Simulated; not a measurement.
# What other settings do to the phonons of SrMgBeAs2 (built on the sites of a database entry of SrMg2As2)

Aim: a phonon run on SrMgBeAs2 (built on the sites of a database entry of SrMg2As2) at the usual settings, then tests of other inputs against it.

Method: DFT PBEsol, scalar-relativistic, plane waves, PAW.

The structure was built from a prototype and need not be the compound's stable phase.

## (1) The structure

The structure is trigonal, space group P3m1 (No. 156). The conventional cell has a = 4.191 Å, b = 4.191 Å, c = 7.163 Å, α = 90.00°, β = 90.00°, γ = 120.00°. Nearest to Sr lie 6 As at 3.07 to 3.14 Å. Nearest to Be lie 4 As at 2.47 to 2.55 Å. Mg has 4 As at 2.53 Å nearest. As has 1 Mg at 2.53 Å and 3 Be at 2.55 Å and 3 Sr at 3.07 Å nearest. Nearest to As lie 1 Be at 2.47 Å and 3 Mg at 2.53 Å and 3 Sr at 3.14 Å. Farther neighbours are not listed.

## (2) Zone-centre response

The cell comes from relaxations at this level that are not shown. The zone centre comes first: it holds the modes that light can see, as far as symmetry allows. The response to a homogeneous field gives the Born charges and the dielectric tensor.

input.yaml reads:

```yaml
crystal:
  lattice:
    - [4.1909592566, -2.8317e-06, 0.0]
    - [-2.095477176, 3.6294785983, 0.0]
    - [0.0, 0.0, 7.1629069033]
  atoms:
    - { symbol: Sr, position: [0.0, 0.0, 0.0043943886] }
    - { symbol: Be, position: [0.6666666667, 0.3333333333, 0.3805782138] }
    - { symbol: Mg, position: [0.3333333333, 0.6666666667, 0.6212977476] }
    - { symbol: As, position: [0.3333333333, 0.6666666667, 0.268369419] }
    - { symbol: As, position: [0.6666666667, 0.3333333333, 0.725360231] }
kpoints:
  mp_grid: { grid: [6, 6, 4] }
hamiltonian:
  xc: pbesol
scf:
  occupations: { method: fixed }
output:
  eigenvalues: true
phonons:
  method: dfpt
  dielectric: true
  rigid_motions: translations
```

On the command line:

```console
$ dft run input.yaml --threads 8 --pin off --max-ram 14336MiB --backend cpu --events-out ev --progress --plain --runs-dir out
```

Numbers of over 12 decimals in the logs are rounded to 6 here.

What it wrote:

```text
Engine: dft, x86_64-unknown-linux-gnu
Pseudopotentials: kind: paw
Pseudopotential: Sr, paw, valence charge 10, recommended cutoff 420 eV (normal), Sr.paw
Pseudopotential: Be, paw, valence charge 2, recommended cutoff 420 eV (normal), Be.paw
Pseudopotential: Mg, paw, valence charge 10, recommended cutoff 420 eV (normal), Mg.paw
Pseudopotential: As, paw, valence charge 15, recommended cutoff 420 eV (normal), As.paw
Functional definition: PBEsol
  exchange = pbesol_x
  correlation = pbesol_c
Crystal: 5 atoms, lattice volume = 108.955 Å³
Basis set: ecut = 420 eV, 2057 PW (Γ), exchange–correlation on 60×60×96 points (8 copies of the dense FFT grid, shifted against one another)
Bands: 32, of which v1, the nominal top of the filled ones, is band 26 counted from 1 (25 counted from 0)
Symmetry: 6 space group operations
k-points: 47 of 144 (irreducible under 2 space group operations, time reversal used)
Non-local potential: Sr, projectors of the file, l = 0: 3, l = 1: 2, l = 2: 2
Non-local potential: Be, projectors of the file, l = 0: 2, l = 1: 2, l = 2: 1
Non-local potential: Mg, projectors of the file, l = 0: 3, l = 1: 2, l = 2: 1
Non-local potential: As, projectors of the file, l = 0: 2, l = 1: 2, l = 2: 3, l = 3: 1
PAW form: soft (Blöchl's): semilocal exchange-correlation on the pseudo side does not see the compensation charge
PAW frozen core: Sr, regenerated for the run's functional, and the local potential with it (the file was generated under x = pbe(κ = 0.804, μ = 0.219515), c = pbe(β = 0.066725))
PAW frozen core: Be, regenerated for the run's functional, and the local potential with it (the file was generated under x = pbe(κ = 0.804, μ = 0.219515), c = pbe(β = 0.066725))
PAW frozen core: Mg, regenerated for the run's functional, and the local potential with it (the file was generated under x = pbe(κ = 0.804, μ = 0.219515), c = pbe(β = 0.066725))
PAW frozen core: As, regenerated for the run's functional, and the local potential with it (the file was generated under x = pbe(κ = 0.804, μ = 0.219515), c = pbe(β = 0.066725))
PAW one-centre angular grid: Sr, 110 points (default); XC on 64 Gauss nodes
PAW one-centre angular grid: Be, 110 points (default); XC on 64 Gauss nodes
PAW one-centre angular grid: Mg, 110 points (default); XC on 64 Gauss nodes
PAW one-centre angular grid: As, 590 points (default); XC on 64 Gauss nodes
Initial density: superposition of atomic densities (neutral atoms: chi_scale 0, normalization atom), corrected by the library's trained network
Initial wavefunctions: pseudopotential atomic-orbital guess
Functional: x = pbesol(κ = 0.804, μ = 0.123457), c = pbesol(β = 0.046)
SCF iter   1: F=—  HF=-15124.126355 eV  |F-HF|=—  |Δ(HF+E_count)|=         —  Δρ=2.18e-3  dr2=6.94e-3  ethr=1.77e-3  ⟨swp⟩=5.7  Hψ=6003  notcnv=0  defer=141
preconditioner: auto → Resta (q_TF=auto, 2.412 Å⁻¹)  ε∞=4.3  [insulator: Δε(μ)=0.966 eV  Ē_g=7.857 eV  n_scr=22 (ndim 8)  ℏωp=14.2 eV  f_vac=0.011  ε∞_Penn≈4.3]
SCF iter   2: F=—  HF=-15124.124501 eV  |F-HF|=—  |Δ(HF+E_count)|=   1.85e-3  Δρ=1.21e-3  dr2=2.36e-3  ethr=1.33e-5  ⟨swp⟩=2.7  Hψ=3077  notcnv=0  defer=188
SCF iter   3: F=—  HF=-15124.124356 eV  |F-HF|=—  |Δ(HF+E_count)|=   1.46e-4  Δρ=4.31e-4  dr2=3.50e-4  ethr=4.53e-6  ⟨swp⟩=2.3  Hψ=2730  notcnv=0  defer=188
SCF iter   4: F=—  HF=-15124.124322 eV  |F-HF|=—  |Δ(HF+E_count)|=   3.35e-5  Δρ=1.45e-4  dr2=4.06e-5  ethr=6.73e-7  ⟨swp⟩=2.0  Hψ=2432  notcnv=0  defer=188
SCF iter   5: F=—  HF=-15124.124332 eV  |F-HF|=—  |Δ(HF+E_count)|=   9.67e-6  Δρ=3.97e-5  dr2=3.11e-6  ethr=7.80e-8  ⟨swp⟩=2.0  Hψ=1726  notcnv=0  defer=97
SCF iter   6: F=—  HF=-15124.124330 eV  |F-HF|=—  |Δ(HF+E_count)|=   2.05e-6  Δρ=1.44e-5  dr2=5.62e-7  ethr=5.99e-9  ⟨swp⟩=2.0  Hψ=2436  notcnv=0  defer=86
SCF iter   7: F=—  HF=-15124.124330 eV  |F-HF|=—  |Δ(HF+E_count)|=   1.45e-7  Δρ=3.84e-6  dr2=2.87e-8  ethr=1.08e-9  ⟨swp⟩=2.0  Hψ=2432  notcnv=0  defer=86
SCF iter   8: F=—  HF=-15124.124330 eV  |F-HF|=—  |Δ(HF+E_count)|=   1.54e-8  Δρ=1.65e-6  dr2=4.80e-9  ethr=5.52e-11  ⟨swp⟩=2.0  Hψ=2461  notcnv=0  defer=86
SCF iter   9: F=—  HF=-15124.124330 eV  |F-HF|=—  |Δ(HF+E_count)|=   2.85e-9  Δρ=6.22e-7  dr2=6.01e-10  ethr=9.23e-12  ⟨swp⟩=2.0  Hψ=2446  notcnv=0  defer=86
SCF iter  10: F=-15124.124330 eV  HF=-15124.124330 eV  |F-HF|=1.64e-11  |Δ(HF+E_count)|=  4.11e-10  Δρ=1.53e-7  dr2=3.33e-11  ethr=1.00e-12  ⟨swp⟩=15.5  Hψ=11603  notcnv=0
SCF 1 converged in 10 iterations: F = -15124.124330 eV  dr2 = 3.33e-11
  greatest PAW one-centre occupation: 1.000 electrons in one spin orbital (limit 2), on the Mg atom at site 2 (counted from 0), in its partial waves of l = 0
DFPT response loops at Γ: preconditioner auto → Resta (q_TF=auto, 2.412 Å⁻¹)  ε∞=7.8 (no band partly filled); β = 1.00, the filter's whole step (`scf.mixing.beta` (0.50) is not read by the response loops at its default; to damp them type it under 1.00, their step now; it binds the ground state too); Broyden in place of MSR1
── the response to a field inside a basis, on 10×10×6 k-points: an SCF that follows is theirs, and a resumed run solves both again ──
Bands: 27, of which v1, the nominal top of the filled ones, is band 26 counted from 1 (25 counted from 0)
k-points: 165 of 600 (irreducible under 2 space group operations, time reversal used)
Initial density: handed on by an earlier stage of this run
Initial wavefunctions: pseudopotential atomic-orbital guess (no wavefunctions were taken with the density)
Eigensolver: Dense (165 Hₖ)
SCF iter   1: F=—  HF=-15124.115646 eV  |F-HF|=—  |Δ(HF+E_count)|=         —  Δρ=1.86e-4  dr2=5.06e-5  ethr=1.00e-1
preconditioner: auto → Resta (q_TF=auto, 2.412 Å⁻¹)  ε∞=6.2  [insulator: Δε(μ)=1.048 eV  Ē_g=6.234 eV  n_scr=22 (ndim 8)  ℏωp=14.2 eV  f_vac=0.010  ε∞_Penn≈6.2]
SCF iter   2: F=—  HF=-15124.115639 eV  |F-HF|=—  |Δ(HF+E_count)|=   6.96e-6  Δρ=1.07e-4  dr2=1.47e-5  ethr=9.73e-8
SCF iter   3: F=—  HF=-15124.115638 eV  |F-HF|=—  |Δ(HF+E_count)|=   6.60e-7  Δρ=3.22e-5  dr2=1.82e-6  ethr=2.82e-8
SCF iter   4: F=—  HF=-15124.115638 eV  |F-HF|=—  |Δ(HF+E_count)|=   1.95e-7  Δρ=1.08e-5  dr2=1.87e-7  ethr=3.49e-9
SCF iter   5: F=-15124.115638 eV  HF=-15124.115638 eV  |F-HF|=2.04e-9  |Δ(HF+E_count)|=   4.88e-8  Δρ=2.02e-6  dr2=8.82e-9  ethr=3.60e-10
SCF 1 converged in 5 iterations: F = -15124.115638 eV  dr2 = 8.82e-9
DFPT response loops at Γ: preconditioner auto → Resta (q_TF=auto, 2.412 Å⁻¹)  ε∞=7.6 (no band partly filled); β = 1.00, the filter's whole step (`scf.mixing.beta` (0.50) is not read by the response loops at its default; to damp them type it under 1.00, their step now; it binds the ground state too); Broyden in place of MSR1
WARN: field response: ε∞ stands inside a basis, on 10×10×6 points; the force constants stand on the 6×6×4 k-mesh, whose period is 9.29 times the interband length at k = (0.0000, 0.0000, 0.0000), direct gap 1.500 eV, under 14: take them and everything formed from them as unconverged, and compare with a denser kpoints.mp_grid
SCF converged after 10 iterations
Free energy (F): -15124.124330 eV
Harris-Foulkes:  -15124.124330 eV  (|F-HF|=1.64e-11)
Internal energy: -15124.124330 eV  (E = F + TS)
E sigma→0 (E₀):  -15124.124330 eV
Fermi energy:    7.828623 eV
--- Per-component energies (eV) ---
  E_band       = -919.933080
  E_kinetic    = 548.522746
  E_local      = -6299.967188  (includes V_loc(G=0)·N_el)
  E_nonlocal   = -1033.161052
  E_hartree    = 2925.723965
  E_xc         = -378.291123
  E_vxc        = -379.489636  (∫ρ·V_xc dr)
  E_paw        = -6568.751291  (= ΣΔE_a)
  E_vpaw       = 392.714102  (= ΣTr[D̂ρ^β])
  E_aug_tail   = 0.000010  (compensation charges beyond the density's cutoff)
  E_ewald      = -4320.335995
  E_core_change = 2.135598  (= ΣΔE_core)
  E_smearing   = -0.000000  (= −TS)
  E_closure    = 0.000000  (closes the sum)
  Σ components = -15124.124330   (vs F -15124.124330, Δ=0.00e0)
--- Band table (eV; the first three rows and the last of 47) ---
  k-point 0: bands = [... 22 lower, 6.5831, 7.6110, 7.8286, 7.8286, 9.3285, 9.9151, 10.5196, 10.8087, ... 2 higher]
  k-point 1: bands = [... 22 lower, 6.7062, 6.7062, 7.5656, 7.5656, 9.5700, 10.3647, 10.9152, 10.9152, ... 2 higher]
  k-point 2: bands = [... 22 lower, 6.9714, 6.9714, 7.1812, 7.1812, 9.5960, 10.4616, 10.8662, 10.8662, ... 2 higher]
  k-point 46: bands = [... 22 lower, 5.1024, 5.4729, 6.1955, 6.3808, 9.9316, 10.7676, 11.4203, 11.9310, ... 2 higher]
--- Phonons (Γ-DFPT): 10 representative perturbations + reference, on 47 of 144 k-points (Σ response iterations 33) ---
  k mesh reduced under 2 symmetry operations, with k and −k counted as one. Each operation leaves every solved perturbation unchanged. A smaller set is not considered because the run solves the response to a homogeneous field
  ASR residual: 2.027e-4 → 0.000e0 eV/Å²; symmetrization residual: 2.061e-4 eV/Å²
  ASR residual per site (eV/Å²): 2.03e-4 7.25e-5 6.92e-5 5.47e-5 2.63e-5
  Γ frequencies (cm⁻¹): 0.00 0.00 0.00 94.57 94.57 125.48 125.48 148.83 178.97 281.72 281.72 306.27 315.67 315.67 372.40
  ε∞ (high-frequency dielectric tensor):
        9.513540     0.000000     0.000000
       -0.000000     9.513540    -0.000000
        0.000000    -0.000000     9.487466
  ε⁰ (static dielectric tensor: ions relaxed, cell fixed):
       15.146730     0.000000    -0.000000
        0.000000    15.146730     0.000000
       -0.000000     0.000000    16.805329
  ε⁰ − ε∞ (ionic part):
        5.633190     0.000000    -0.000000
        0.000000     5.633190     0.000000
       -0.000000     0.000000     7.317863
  softest optical mode at Γ: 94.57 cm⁻¹; the repairs (sum rule, projections) moved no ω² at Γ by more than (9.77 cm⁻¹)²
  Born effective charges Z* (e; rows j = field, columns β = displacement):
    site 0:
         2.16614   -0.00000   -0.00000
         0.00000    2.16614   -0.00000
        -0.00000   -0.00000    3.11643
    site 1:
         1.63414    0.00000    0.00000
         0.00000    1.63414   -0.00000
         0.00000   -0.00000    1.40910
    site 2:
         1.67071    0.00000    0.00000
        -0.00000    1.67071   -0.00000
         0.00000   -0.00000    1.41673
    site 3:
        -2.83212   -0.00000   -0.00000
        -0.00000   -2.83212    0.00000
         0.00000    0.00000   -2.75050
    site 4:
        -2.63887   -0.00000    0.00000
         0.00000   -2.63887    0.00000
         0.00000    0.00000   -3.19176
  Z* charge neutrality: 1.079e-2 e pre-enforcement
  solved inside a basis spanned on kpoints, on 10×10×6 k-points, its susceptibility summed on 14×14×8: ε∞ is read to err by 4.2e-2, Z* by 3.0e-2 e (field_mesh: kpoints solves on kpoints); Z* is corrected for what the basis lacks
  optical modes at Γ without the LO–TO term, one row a degenerate level:
      ω (cm⁻¹)  modes    IR ((D/Å)²/amu)
         94.57      2             0.0786
        125.48      2             3.7215
        148.83      1             6.8550
        178.97      1             0.1878
        281.72      2            23.6830
        306.27      1             0.2972
        315.67      2             3.1877
        372.40      1             7.6720
  optical modes at Γ + LO–TO along q̂ = [1.0000, 0.0000, 0.0000]:
      ω (cm⁻¹)  modes    IR ((D/Å)²/amu)
         94.57      1             0.0393
         94.79      1             0.0103
        125.48      1             1.8607
        135.72      1             0.8946
        148.83      1             6.8550
        178.97      1             0.1878
        281.72      1            11.8415
        306.27      1             0.2972
[...]
optical modes at Γ + LO–TO along q̂ = [0.0000, 1.0000, 0.0000]:
      ω (cm⁻¹)  modes    IR ((D/Å)²/amu)
[...]
307.57      1             2.0755
        315.67      1             1.5938
        336.54      1            12.3550
        372.40      1             7.6720
  optical modes at Γ + LO–TO along q̂ = [0.0000, 0.0000, 1.0000]:
      ω (cm⁻¹)  modes    IR ((D/Å)²/amu)
         94.57      2             0.0786
        125.48      2             3.7215
        176.38      1             0.7612
        188.58      1             4.3554
        281.72      2            23.6830
        307.14      1             0.2218
        315.67      2             3.1877
        395.77      1             9.6737
```

The job ended after 47 s (8 threads of Intel Xeon Platinum 8375C at 2.90GHz (Ice Lake), shared host; peak memory 1.8 GiB; 5.5 min of CPU time).

The column dr2 measures how far the density is from self-consistency, as an energy; F and HF (Harris–Foulkes) agree once it is small.

This step gave:

* gap on the k-mesh: 0.9852 eV
* volume per atom: 21.79 Å³
* sum-rule residual before enforcement: 2.03e-4 eV/Å²
* miss of the charge sum rule: 0.01079 e
* estimated error of the dielectric tensor: 0.04177
* estimated error of the Born charges: 0.02963 e
* point group: 3m
* highest optical mode at the zone centre (no LO-TO term): 372.4 cm⁻¹
* lowest optical zone-centre mode: 94.57 cm⁻¹
* mean high-frequency dielectric constant: 9.505
* largest Born charge (third of the trace): -2.823 e
* mean static dielectric constant: 15.70
* top of the zone-centre spectrum with the field: 395.8 cm⁻¹

Without the LO-TO term. Patterns of degenerate modes are one choice out of their space. The modes at Γ (shares of kinetic energy by element, %):

```tsv
mode	frequency (cm⁻¹)	symmetry	Sr %	Be %	Mg %	As %
1	0.0	acoustic	32	3	9	55
2	0.0	acoustic	32	3	9	55
3	0.0	acoustic	32	3	9	55
4	94.6	E	6	0	15	79
5	94.6	E	6	0	15	79
6	125.5	E	61	3	1	35
7	125.5	E	61	3	1	35
8	148.8	A1	53	0	0	47
9	179.0	A1	12	0	6	81
10	281.7	E	0	86	3	10
11	281.7	E	0	86	3	10
12	306.3	A1	0	21	70	9
13	315.7	E	0	7	72	21
14	315.7	E	0	7	72	21
15	372.4	A1	3	75	14	8
```

Displacements in mode 5 (94.6 cm⁻¹), the largest set to 1:
```
Sr1 -0.35  0.00  0.00
Be2 -0.16  0.00  0.00
Mg3  1.00  0.00  0.00
As4 -0.88  0.00  0.00
As5  0.99  0.00  0.00
```

Displacements in mode 10 (281.7 cm⁻¹), the largest set to 1:
```
Sr1  0.01  0.00  0.00
Be2  1.00 -0.05  0.00
Mg3  0.12 -0.01  0.00
As4 -0.08  0.00  0.00
As5 -0.09  0.00  0.00
```

Before it was imposed, the acoustic sum rule was missed by 2.0e-4 eV/Å² and the charge sum rule by 0.011 e. Small misses are needed for a sound result but don't prove that mesh and cutoff are converged. The lowest optical mode is real, 94.6 cm⁻¹.

The log warns of the k mesh: “the force constants stand on the 6×6×4 k-mesh, whose period is 9.29 times the interband length at k = (0.0000, 0.0000, 0.0000), direct gap 1.500 eV, under 14: take them and everything formed from them as unconverged”.

(Continued in part 2 of 3.)

[Logs are printed without paths, hosts, clocks, repeated set-up lines and the standing remarks that a program may print on its own settings, such as how far it seeks lower states.]

[Hosts, paths, dates, database ids (printed as entryN), source tags and the programs' standing remarks are cut or masked in the printed files.]
